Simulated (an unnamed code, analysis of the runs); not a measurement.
# Scatterers in a linear Na chain, part 3 of 5

Aim: how strongly do single defects scatter electrons in this chain?

unnamed code; DFT PBE, plane waves, PAW; relaxation of a chain's period (the session's first sound run).

So far, conductance of the junction (G₀): step 5 (transmission, 14 atoms, spin none, defect HH set into the …) 0.172.

### Step 6. Landauer integrals, 14 atoms

This step: Landauer integrals over the computed T(E), interpolated linearly between its energies (analysis of the runs above).

Conductance and thermopower are moments of T(E) over the thermal window; sliding the window along E stands for a gate that leaves T(E) rigid.

This step gave:

```yaml
conductance_at_300_k_interpolated_from_t_e: 0.1716 G₀
thermopower_at_300_k: 0.4091 μV/K
lorenz_number_over_l0: 0.9678
```

T(E) held rigid; rough near sharp steps of T(E). Table of conductance at 300 K by shift of the leads' level:

shift of the leads' level (eV), log10 conductance at 300 K (G₀) and a bar from the least value:
```
    -0.95       -2.9 
    -0.85       -1.5 #################
    -0.70       -1.2 ######################
    -0.60       -1.0 ########################
    -0.45       -0.9 #########################
    -0.35       -0.9 #########################
    -0.20       -0.8 ##########################
    -0.10       -0.8 ###########################
     0.05       -0.8 ###########################
     0.15       -0.8 ###########################
     0.30       -0.8 ##########################
     0.40       -0.8 ##########################
     0.55       -0.8 ###########################
     0.65       -0.7 ###########################
     0.80       -0.7 ############################
     0.90       -0.7 ############################
     1.05       -0.7 ############################
     1.15       -0.6 #############################
     1.30       -0.6 #############################
     1.40       -0.6 #############################
     1.55       -0.5 ##############################
     1.65       -0.5 ##############################
```

T(E) held rigid; rough near sharp steps of T(E). Thermopower at 300 K against shift of the leads' level:

```csv
shift of the leads' level (eV),thermopower at 300 K (μV/K)
-0.95,-407
-0.85,-127
-0.70,-17.7
-0.60,-20.2
-0.45,-2.30
-0.35,-4.20
-0.20,-10.9
-0.10,-6.95
0.05,3.44
0.15,5.85
0.30,1.21
0.40,-3.42
0.55,-6.91
0.65,-6.27
0.80,-3.50
0.90,-2.27
1.05,-2.47
1.15,-3.50
1.30,-4.77
1.40,-4.62
1.55,-2.70
1.65,-0.985
```

The two levels move by half the bias each and T(E) is held rigid. The current from the zero-bias T(E) by bias:

```csv
bias (V),current from the zero-bias T(E) (μA)
0.000,0
0.100,1.32
0.200,2.62
0.300,3.86
0.400,5.03
0.500,6.14
0.600,7.20
0.700,8.23
0.800,9.26
0.900,10.3
1.000,11.3
1.100,12.4
1.200,13.4
1.300,14.5
1.400,15.5
1.500,16.5
1.600,17.5
1.700,18.4
1.800,19.3
1.900,20.1
2.000,20.9
```

By hand, Mott's formula: S = −(π²k²T/3e) d ln T/dE, and π²k²T/3e = 7.33 μV/K × eV at 300 K. The computed T is 0.170 at -0.075 eV and 0.169 at +0.065 eV, so d ln T/dE ≈ -0.0346 per eV and S ≈ 0.254 μV/K, against 0.409 from the integrals.

The thermopower is 0.409 μV/K. The Lorenz ratio is 0.97, where the Wiedemann-Franz law gives 1. Moving the level by up to 0.1 eV either way gives -7.0 to 5.3 μV/K.

### Step 7. Relaxation of the scattering region, 12 atoms, spin collinear, defect one Na replaced by Hf

This step: DFT PBE, plane waves, PAW; relaxation of a junction in a chain, ends held (unnamed code).

System of this step: linear Na chain, one Na replaced by Hf. The cell holds 12 atoms: 11 Na and 1 Hf. Cell: a = 7.500 Å, b = 7.500 Å, c = 40.597 Å, α = 90.0°, β = 90.0°, γ = 90.0°. Regions: held atoms, 7 atoms (7 Na); free atoms, 5 atoms (4 Na and 1 Hf). Vacuum lies along a and b. The structure's axis is c.

5 atoms at the defect are free to relax, while 7 stay where the perfect chain has them, so that the ends still repeat as a lead.

File input.yaml:

```yaml
crystal:
  lattice:
    - [7.5, 0.0, 0.0]
    - [0.0, 7.5, 0.0]
    - [0.0, 0.0, 40.5973586644]
  atoms:
    - { symbol: Na, position: [0.5, 0.5, 0.0] }
    - { symbol: Na, position: [0.5, 0.5, 0.083000799] }
    - { symbol: Na, position: [0.5, 0.5, 0.166001599] }
    - { symbol: Na, position: [0.5, 0.5, 0.249002398] }
    - { symbol: Na, position: [0.5, 0.5, 0.332003198] }
    - { symbol: Na, position: [0.5, 0.5, 0.415003997] }
    - { symbol: Hf, position: [0.5, 0.5, 0.5], spin: 1.0 }
    - { symbol: Na, position: [0.5, 0.5, 0.584996003] }
    - { symbol: Na, position: [0.5, 0.5, 0.667996802] }
    - { symbol: Na, position: [0.5, 0.5, 0.750997602] }
    - { symbol: Na, position: [0.5, 0.5, 0.833998401] }
    - { symbol: Na, position: [0.5, 0.5, 0.916999201] }
magnetization:
  spin_polarized: true
kpoints:
  mp_grid: { grid: [1, 1, 2] }
scf:
  occupations: { method: fermi_dirac, width: 0.05 }
hamiltonian:
  xc: pbe
relax:
  constraints: [{ sites: [0, 1, 2, 3, 9, 10, 11] }]
  f_tol: 0.03
  max_steps: 40
```

On the command line:

```bash
> dft run input.yaml --threads 4 --pin off --max-ram 8192MiB --backend cpu --events-out ev --progress --plain --runs-dir out
```

Numbers of over 12 decimals in the logs are rounded to 6 here.

The program printed:

```text
[...]
Crystal: 12 atoms, lattice volume = 2283.601 Å³
Basis set: ecut = 420 eV, 44663 PW (Γ), exchange–correlation on 108×108×576 points (8 copies of the dense FFT grid, shifted against one another)
Bands: 76, of which v1, the nominal top of the filled ones, is band 63 counted from 1 (62 counted from 0)
Symmetry: 16 space group operations
[...]
k-points: 2
[...]
Starting moments: Σ|m| = 1 μB on 1 of 12 sites
[...]
SCF iter   1: F=—  HF=-32060.399935 eV  |F-HF|=—  |Δ(HF+E_count)|=         —  Δρ=2.57e-3 (↑2.57e-3 ↓2.36e-3)  dr2=1.32e0  dr2_m=4.66e-2  M=1.657 μB ∫|m|=1.788 μB  β_m=0.30  ethr=1.35e-3  ⟨swp⟩=1.0  Hψ=1541  notcnv=0
[...]
spin=Collinear: LDOS preconditioning applied to the charge; magnetization (m = ρ↑ − ρ↓) channel mixes plain (no charge-response kernel on spin).
SCF iter   2: F=—  HF=-32060.484323 eV  |F-HF|=—  |Δ(HF+E_count)|=   8.44e-2  Δρ=2.26e-3 (↑2.26e-3 ↓1.93e-3)  dr2=5.35e-1  dr2_m=4.99e-2  M=1.858 μB ∫|m|=2.043 μB  β_m=0.65  ethr=1.06e-3  ⟨swp⟩=1.5  Hψ=313  notcnv=0
[...]
SCF iter  13: F=-32060.936014 eV  HF=-32060.936015 eV  |F-HF|=3.48e-7  |Δ(HF+E_count)|=   1.70e-5  Δρ=2.63e-6 (↑1.92e-6 ↓2.63e-6)  dr2=1.25e-6  dr2_m=8.22e-8  M=2.332 μB ∫|m|=3.086 μB  ethr=1.20e-8  ⟨swp⟩=2.5  Hψ=711  notcnv=0
SCF 1 converged in 13 iterations: F = -32060.936014 eV  dr2 = 1.25e-6
[...]
relax step   1: F+E_penalty+E_count = -32060.93601444 eV  Δ(F+E_penalty+E_count) = +0.000e0 eV  max|allowed force component| = 3.577e-2 eV/Å  Δτ_max = 0.0000 Å  (13 SCF iters, dr2 threshold 2.25e-5 eV, accepted)
[...]
Starting moments: Σ|m| = 1 μB on 1 of 12 sites; this step starts from the density that it was given
[...]
SCF iter   9: F=-32060.936369 eV  HF=-32060.936369 eV  |F-HF|=7.64e-10  |Δ(HF+E_count)|=   1.06e-8  Δρ=1.05e-7 (↑1.05e-7 ↓6.57e-8)  dr2=1.30e-9  dr2_m=8.61e-11  M=2.330 μB ∫|m|=3.096 μB  ethr=9.73e-12  ⟨swp⟩=1.5  Hψ=811  notcnv=0
SCF 2 converged in 9 iterations: F = -32060.936369 eV  dr2 = 1.30e-9
relax step   2: F+E_penalty+E_count = -32060.93636871 eV  Δ(F+E_penalty+E_count) = -3.543e-4 eV  max|allowed force component| = 2.884e-2 eV/Å  Δτ_max = 0.0058 Å  (9 SCF iters, accepted)
SCF converged after 9 iterations
Magnetization: 2.3302 μB (63.6651 up, 61.3349 down)
Absolute magnetization: 3.1123 μB (∫|ρ↑−ρ↓|, with the PAW one-centre terms)
[...]
Per-site moments (μB) at R_I (Å): [(-0.00826181, 1.389965), (0.010812, 1.389965), (-0.00889635, 1.389965), (0.011376, 1.389157), (-0.012120, 1.388370), (0.034058, 1.388370), (1.551317, 1.425782), (0.034058, 1.388370), (-0.012120, 1.388370), (0.011376, 1.389157), (-0.00889635, 1.389965), (0.010812, 1.389965)]
Free energy (F): -32060.936369 eV
[...]
Internal energy: -32060.844605 eV  (E = F + TS)
E sigma→0 (E₀):  -32060.890487 eV
Entropy (-TS):   -0.091764 eV (-7.647 meV/atom)
Fermi energy:    -2.029230 eV
[...]
--- Forces (eV/Å), atoms counted from 1 ---
  atom   1  Na    -0.00000000     0.00000000     0.00000000
  atom   2  Na    -0.00000000    -0.00000000    -0.00256055
  atom   3  Na     0.00000000     0.00000000     0.00522020
  atom   4  Na     0.00000000     0.00000000    -0.00995810
  atom   5  Na    -0.00000000     0.00000000     0.00653893
  atom   6  Na     0.00000000     0.00000000    -0.02883767
  atom   7  Hf    -0.00000000     0.00000000     0.00000000
  atom   8  Na     0.00000000     0.00000000     0.02883767
  atom   9  Na    -0.00000000     0.00000000    -0.00653893
  atom  10  Na     0.00000000     0.00000000     0.00995810
  atom  11  Na     0.00000000     0.00000000    -0.00522020
  atom  12  Na    -0.00000000    -0.00000000     0.00256055
  max |Σ_I F_I| component: 1.73e-18 eV/Å
--- Relaxed structure (2 steps of the walk, 2 accepted, 0 SCFs on fresh bases) ---
  F+E_penalty+E_count = -32060.93636871 eV   max|allowed force component| = 2.884e-2 eV/Å
  atoms:
    - { symbol: Na, position: [0.5, 0.5, 0.0] }
    - { symbol: Na, position: [0.5, 0.5, 0.083000799] }
    - { symbol: Na, position: [0.5, 0.5, 0.166001599] }
    - { symbol: Na, position: [0.5, 0.5, 0.249002398] }
    - { symbol: Na, position: [0.5, 0.5, 0.331955] }
    - { symbol: Na, position: [0.5, 0.5, 0.414860] }
    - { symbol: Hf, position: [0.5, 0.5, 0.5] }
    - { symbol: Na, position: [0.5, 0.5, 0.585140] }
    - { symbol: Na, position: [0.5, 0.5, 0.668045] }
    - { symbol: Na, position: [0.5, 0.5, 0.750997602] }
    - { symbol: Na, position: [0.5, 0.5, 0.833998] }
    - { symbol: Na, position: [0.5, 0.5, 0.916999201] }
```

It took 22 s on 4 threads of Intel Xeon 6975P-C (Granite Rapids), shared host; peak memory 3.3 GiB; 75 s of CPU time.

Step by step:

```csv
step,energy less that of the first step (eV),largest force component (eV/Å)
1,0.0000,0.0358
2,-0.0004,0.0288
```

The run keeps the 16 symmetry operations that it works with, so distortions that break them were not tested.

Numbers from this step:

```
energy at zero smearing : -32060.8905 eV
total moment            : 2.330 μB
absolute moment         : 3.112 μB
```

Site moment by atom:

```csv
atom,site moment (μB)
Na1,-0.01
Na2,0.01
Na3,-0.01
Na4,0.01
Na5,-0.01
Na6,0.03
Hf7,1.55
Na8,0.03
Na9,-0.01
Na10,0.01
Na11,-0.01
Na12,0.01
```

The largest force component on a free atom ends at 0.029 eV/Å, under the limit of 0.03. Hf ends nearest to Na at 3.46 Å and Na at 3.46 Å; its sphere holds +1.55 μB.

### Step 8. Transmission, 12 atoms, spin collinear, defect one Na replaced by Hf

This step: DFT PBE, plane waves, PAW; transmission of a junction in a chain (unnamed code).

The transmission is computed for this geometry, now with spin, unlike the transmission run before, since moments are present or seeded here.

File input.yaml:

```yaml
crystal:
  lattice:
    - [7.5, 0.0, 0.0]
    - [0.0, 7.5, 0.0]
    - [0.0, 0.0, 40.5973586644]
  atoms:
    - { symbol: Na, position: [0.5, 0.5, 0.0] }
    - { symbol: Na, position: [0.5, 0.5, 0.083000799] }
    - { symbol: Na, position: [0.5, 0.5, 0.166001599] }
    - { symbol: Na, position: [0.5, 0.5, 0.249002398] }
    - { symbol: Na, position: [0.5, 0.5, 0.3319549048] }
    - { symbol: Na, position: [0.5, 0.5, 0.4148604505] }
    - { symbol: Hf, position: [0.5, 0.5, 0.5], spin: 1.55 }
    - { symbol: Na, position: [0.5, 0.5, 0.5851395495] }
    - { symbol: Na, position: [0.5, 0.5, 0.6680450952] }
    - { symbol: Na, position: [0.5, 0.5, 0.750997602] }
    - { symbol: Na, position: [0.5, 0.5, 0.833998401] }
    - { symbol: Na, position: [0.5, 0.5, 0.916999201] }
magnetization:
  spin_polarized: true
kpoints:
  mp_grid: { grid: [1, 1, 3] }
scf:
  occupations: { method: fermi_dirac, width: 0.05 }
hamiltonian:
  xc: pbe
output:
  transmission:
    e_range: [-2, 2]
    de: 0.035
    kmesh: [1, 1]
    reduced_basis: true
    leads: [[11, 0]]
  dos: { projected: true, e_range: [-4, 3] }
  write_potential: true
  write_density: true
  volumetric_format: npy
```

The program printed:

```text
[...]
Crystal: 12 atoms, lattice volume = 2283.601 Å³
Basis set: ecut = 420 eV, 44663 PW (Γ)
Bands: 76, of which v1, the nominal top of the filled ones, is band 63 counted from 1 (62 counted from 0)
Symmetry: 16 space group operations
[...]
k-points: 2 of 3
[...]
Starting moments: Σ|m| = 1.55 μB on 1 of 12 sites
[...]
SCF iter  17: F=-32060.933097 eV  HF=-32060.933097 eV  |F-HF|=2.22e-10  |Δ(HF+E_count)|=   2.21e-9  Δρ=5.56e-8 (↑5.15e-8 ↓5.56e-8)  dr2=4.16e-10  dr2_m=1.98e-11  M=2.324 μB ∫|m|=3.119 μB  ethr=9.52e-12  ⟨swp⟩=1.0  Hψ=663  notcnv=0
SCF 1 converged in 17 iterations: F = -32060.933097 eV  dr2 = 4.16e-10
[...]
transmission: 102 of 612 steps passed
transmission: 153 of 612 steps passed
[...]
transmission: 612 of 612 steps passed
Symmetry: 8 space group operations
[...]
SCF iter   1: F=—  HF=-32060.933097 eV  |F-HF|=—  |Δ(HF+E_count)|=         —  Δρ=5.67e-8 (↑5.23e-8 ↓5.67e-8)  dr2=4.19e-10  dr2_m=2.07e-11  M=2.324 μB ∫|m|=3.119 μB  ethr=1.00e-12  ⟨swp⟩=1.0  Hψ=1460  notcnv=0
[...]
an SCF along what the orbitals of the run's state read of its open shells (or to have them read: on a GPU, or by another smearing), with 8 of the crystal's symmetry operations given up, reached no lower state that the run goes on to. This is no proof of a minimum
[...]
SCF iter   4: F=—  HF=-32060.933479 eV  |F-HF|=—  |Δ(HF+E_count)|=   5.83e-2  Δρ=2.00e-4 (↑2.00e-4 ↓2.42e-5)  dr2=2.08e-2  dr2_m=2.01e-4  M=2.284 μB ∫|m|=3.073 μB  ethr=8.00e-7  ⟨swp⟩=1.0  Hψ=948  notcnv=0
[...]
SCF converged after 17 iterations
an eigenvalue changed by more than its tolerance at an iteration that met the thresholds in force, so the SCF went on 1 time: the last check found none over its tolerance
Magnetization: 2.3243 μB (63.6622 up, 61.3378 down)
Absolute magnetization: 3.1353 μB (∫|ρ↑−ρ↓|, with the PAW one-centre terms)
[...]
Per-site moments (μB) at R_I (Å): [(-0.00800253, 1.389965), (0.00998848, 1.389965), (-0.00874335, 1.389965), (0.010784, 1.389157), (-0.012335, 1.388370), (0.033951, 1.388370), (1.553198, 1.425782), (0.033951, 1.388370), (-0.012335, 1.388370), (0.010784, 1.389157), (-0.00874335, 1.389965), (0.00998848, 1.389965)]
Free energy (F): -32060.933097 eV
[...]
Internal energy: -32060.833820 eV  (E = F + TS)
E sigma→0 (E₀):  -32060.883458 eV
Entropy (-TS):   -0.099277 eV (-8.273 meV/atom)
Fermi energy:    -2.020344 eV
[...]
--- Band table (eV) ---
  k-point 0 ↑: bands = [... 59 lower, -2.5491, -2.5137, -2.3921, -2.1712, -2.0992, -1.9261, -1.9261, -1.7209, ... 9 higher]
  k-point 1 ↑: bands = [... 59 lower, -2.5771, -2.4308, -2.3921, -2.2985, -1.9524, -1.9261, -1.9261, -1.7350, ... 9 higher]
  k-point 0 ↓: bands = [... 59 lower, -2.5298, -2.2054, -2.0556, -1.5415, -1.4511, -1.2463, -1.2463, -1.0725, ... 9 higher]
  k-point 1 ↓: bands = [... 59 lower, -2.4537, -2.3004, -1.9466, -1.7011, -1.2848, -1.2463, -1.2463, -1.0836, ... 9 higher]
--- Transmission ---
  basis      : 497 plane waves across, 51 finite elements along
  points     : 1, standing for a mesh of 1 x 1
[...]
filled         : 9.3 meV over the level at which it is neutral
    channels       : 1.000000e0 up, 1.000000e0 down
[...]
junction   : crystal 0 to crystal 0, 1.69 to 38.91 Å
    transmission   : 7.749905e-1 up, 4.415871e-1 down
    error estimate : 5.575892e-5 up, 1.018226e-4 down from the reduction of the transverse basis, at the most 3.712189e-4 at -0.775000 eV
    conductance    : 8.4752e13 S/m² at 300 K (8.4814e13 on every other energy)
[...]
resistance     : 3.2897e-3 Ω µm² beyond half of each lead's own
```

It took 92 s on 4 threads; peak memory 3.6 GiB.

Numbers from this step:

- energy at zero smearing: -32060.8835 eV
- total moment: 2.324 μB
- absolute moment: 3.135 μB
- transmission at the energy nearest the Fermi level, spin up: 0.7750
- transmission at the energy nearest the Fermi level, spin down: 0.4416
- channels at the energy nearest the Fermi level, spin up: 1
- channels at the energy nearest the Fermi level, spin down: 1
- step of the lead's Hamiltonian: 30.9 meV
- conductance of the junction: 0.6153 G₀

Transmission against energy, zero at the Fermi level:

```csv
energy (eV),spin up,spin down
-2.000,0,0
-1.895,0,0
-1.790,0,0
-1.685,0,0
-1.615,0,0
-1.510,0,0
-1.405,0,0
-1.300,0,0
-1.195,0,0
-1.090,0,0
-0.985,0,0
-0.915,0,0
-0.810,0.101,0.0871
-0.705,0.197,0.328
-0.670,0.200,0.349
-0.600,0.0220,0.431
-0.495,0.902,0.622
-0.460,0.999,0.669
-0.390,0.982,0.698
-0.285,0.998,0.618
-0.215,0.943,0.540
-0.110,0.821,0.459
-0.005,0.775,0.442
0.100,0.807,0.481
0.205,0.874,0.564
0.310,0.931,0.671
0.415,0.963,0.768
0.485,0.972,0.812
0.555,0.974,0.837
0.590,0.974,0.841
0.695,0.966,0.813
0.800,0.951,0.673
0.905,0.932,0.208
1.010,0.912,0.212
1.115,0.895,0.691
1.185,0.886,0.802
1.290,0.872,0.862
1.395,0.857,0.877
1.430,0.851,0.877
1.500,0.835,0.875
1.605,0.801,0.866
1.710,0.745,0.854
1.815,0.659,0.836
1.885,0.578,0.814
```

The open channels of the lead by energy, zero at the Fermi level:

```csv
energy (eV),spin up,spin down
-0.915,0,0
-0.810,1,1
-0.705,1,1
-0.600,1,1
-0.495,1,1
-0.390,1,1
-0.285,1,1
-0.215,1,1
-0.110,1,1
-0.005,1,1
0.100,1,1
0.205,1,1
0.310,1,1
0.415,1,1
0.485,1,1
0.590,1,1
0.695,1,1
0.800,1,1
0.905,1,1
1.010,1,1
1.115,1,1
1.185,1,1
1.290,1,1
1.395,1,1
1.500,1,1
1.605,1,1
1.710,1,1
1.815,1,1
1.885,1,1
```

Projected DOS an atom over height of the atomic layer and energy from the Fermi level. Layers: Na Na Na Na Na Na Hf Na Na Na Na Na (hydrogen named only where alone); broadened by a Gaussian of 0.15 eV, since few k-points sample the long cell.

Ten even steps from '_' (0.00 states/eV) to '@' (7.12 states/eV), each cell a mean:
```
____________==__________
____________**__________
____________@@__________
____________**__________
____________++__________
____________%%__________
__________..++..________
............++..........
........::..--..::......
..........______........
________________________
________________________
________________________
____________::__________
____________..__________
________________________
____________::__________
____________..__________
________________________
________________________
________________________
________________________
```
Columns: height of the atomic layer (Å) from 0 to 37.2; rows upwards: energy from the Fermi level (eV) from -3.98 to 1.47.

The conductance is 0.615 G₀, with 1 spin-up and 1 spin-down channels open in the lead. The lead's Hamiltonian steps by 30.9 meV, which the program calls too much for a lead.

### Step 9. Conductance and thermopower from T(E), 12 atoms

This step: Landauer integrals over the computed T(E), interpolated linearly between its energies (analysis of the runs above).

This step gave:

* conductance at 300 K, interpolated from T(E): 0.6159 G₀
* thermopower at 300 K: -0.6484 μV/K
* Lorenz number over L0: 1.032
* spin polarisation of the transmission: 27.33 %

T(E) held rigid; rough near sharp steps of T(E). Table of conductance at 300 K by shift of the leads' level:

```csv
shift of the leads' level (eV),conductance at 300 K (G₀)
-0.90,0.00798
-0.80,0.112
-0.65,0.261
-0.55,0.432
-0.40,0.829
-0.30,0.808
-0.15,0.678
-0.05,0.621
0.05,0.626
0.20,0.716
0.30,0.792
0.45,0.877
0.55,0.902
0.70,0.881
0.80,0.795
0.90,0.601
1.05,0.665
1.15,0.812
1.30,0.866
1.40,0.865
1.55,0.845
1.65,0.819
```

T(E) held rigid; rough near sharp steps of T(E). The thermopower at 300 K by shift of the leads' level:

```csv
shift of the leads' level (eV),thermopower at 300 K (μV/K)
-0.90,-328
-0.80,-101
-0.70,-21.3
-0.65,-12.5
-0.55,-63.0
-0.45,-15.6
-0.35,1.67
-0.30,4.98
-0.20,9.51
-0.10,6.58
0.00,-0.648
0.05,-3.79
0.15,-7.29
0.25,-7.38
0.35,-5.55
0.40,-4.38
0.50,-2.01
0.60,0.360
0.70,3.96
0.75,7.37
0.85,20.0
0.95,4.89
1.05,-20.9
1.10,-14.1
1.20,-4.04
1.30,-0.730
1.40,0.532
1.45,0.960
1.55,1.78
1.65,2.85
```

The two levels move by half the bias each and T(E) is held rigid. The current from the zero-bias T(E) by bias:

```csv
bias (V),current from the zero-bias T(E) (μA)
0.000,0
0.100,4.79
0.200,9.70
0.300,14.8
0.400,20.2
0.500,26.0
0.600,32.1
0.700,38.4
0.800,44.8
0.900,51.3
1.000,57.6
1.100,63.2
1.200,68.0
1.300,72.6
1.400,77.0
1.500,81.2
1.600,85.0
1.700,88.2
1.800,90.8
1.900,93.0
2.000,95.1
```

The thermopower is -0.648 μV/K. The Lorenz ratio is 1.03, where the Wiedemann-Franz law gives 1. Moving the level by up to 0.1 eV either way gives -6.0 to 6.6 μV/K.

[end of part 3 of 5]

[Logs are printed without paths, hosts, clocks, repeated set-up lines and the standing remarks that a program may print on its own settings, such as how far it seeks lower states.]

[Hosts, paths, dates, database ids (printed as entryN), source tags and the programs' standing remarks are cut or masked in the printed files.]
